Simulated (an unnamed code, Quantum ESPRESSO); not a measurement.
## GaN [001], rock salt: uniaxial strain and lateral response

The c axis is held at a set length while the cell relaxes sideways. How do the lateral strain and the stress follow? The strained cell has c along the load; unstrained it is a = 2.9853 Å, b = 2.9853 Å, c = 4.2218 Å, α = 90.00°, β = 90.00°, γ = 90.00°, with 4 atoms. The symmetry of the cell is held, so distortions that would lower it, which this phase may prefer, aren't tested.

Calculated with Quantum ESPRESSO 7.5, PBEsol, PseudoDojo 0.4.1 norm-conserving potentials, cutoff 1170 eV, Fermi–Dirac smearing 0.02 eV, k-mesh 9×9×7, no spin polarisation, no spin-orbit coupling.

Relaxed positions at 0 %:

```csv
atom,x,y,z
Ga,0.0000,0.0000,0.0000
Ga,0.5000,0.5000,0.5000
N,0.0000,0.0000,0.5000
N,0.5000,0.5000,0.0000
```

| ε_c (%) | a (Å) | c (Å) | ε_a (%) | σ (GPa, tension positive) |
| --- | --- | --- | --- | --- |
| −3 | 3.0170 | 4.0952 | 1.064 | −8.58 |
| −1 | 2.9952 | 4.1796 | 0.331 | −2.60 |
| 0 | 2.9853 | 4.2218 | 0.000 | 0.02 |
| 1 | 2.9760 | 4.2640 | −0.312 | 2.38 |
| 2 | 2.9672 | 4.3063 | −0.605 | 4.53 |
| 3 | 2.9590 | 4.3485 | −0.881 | 6.46 |

**Question.** Fit both responses and give the free strain and the stress at −2 %, a row left out above.

Least squares with y = y0 + y1 ε + y2 ε² (ε in %) gives ε_a = 0.000 + (−0.3237) ε + (0.0102) ε² and σ = 0.01 + (2.504) ε + (−0.119) ε² GPa. The linear terms put the ratio of free to applied strain at −0.324 and the Young modulus at 250 GPa.

At −2 % the free strain comes out as 0.688 %. The run itself gives 0.685 %, so the estimate misses by 0.003 %; the fitted rows themselves lie up to 0.003 % off the law.

The stress comes out as −5.47 GPa. The run itself gives −5.46 GPa, so the estimate misses by 0.01 GPa, a rounding's worth.

Along a cube axis ν = C12/(C11 + C12) and Y = (C11 − C12)(C11 + 2C12)/(C11 + C12), so C11 = Y(1 − ν)/[(1 + ν)(1 − 2ν)] = 363 GPa and C12 = 174 GPa.

The negative ε² term means that the crystal stiffens in compression and softens in tension.

The same fit over all rows at other levels or in other programs gives the strain ratio = −0.322 with PBEsol (unnamed code) and −0.321 with PBEsol (Quantum ESPRESSO, GBRV).

Measured cost of this study's runs, whether or not they are used above (PBEsol, GaN), on shared hosts:

| program | run | atoms | k-mesh | cutoff | hardware | runs | wall time |
| --- | --- | --- | --- | --- | --- | --- | --- |
| unnamed code | cell relaxation | 2 | 11×11×11 | 600 eV | 4 threads of Arm Neoverse V1 | 1 | 2.4 s |
| unnamed code | cell relaxation and bands | 4 | 9×9×7 | 600 eV | 4 threads of Arm Neoverse V1 | 7 | 4.8 to 7.9 s each |

[Logs are printed without paths, hosts, clocks, repeated set-up lines and the standing remarks that a program may print on its own settings, such as how far it seeks lower states.]
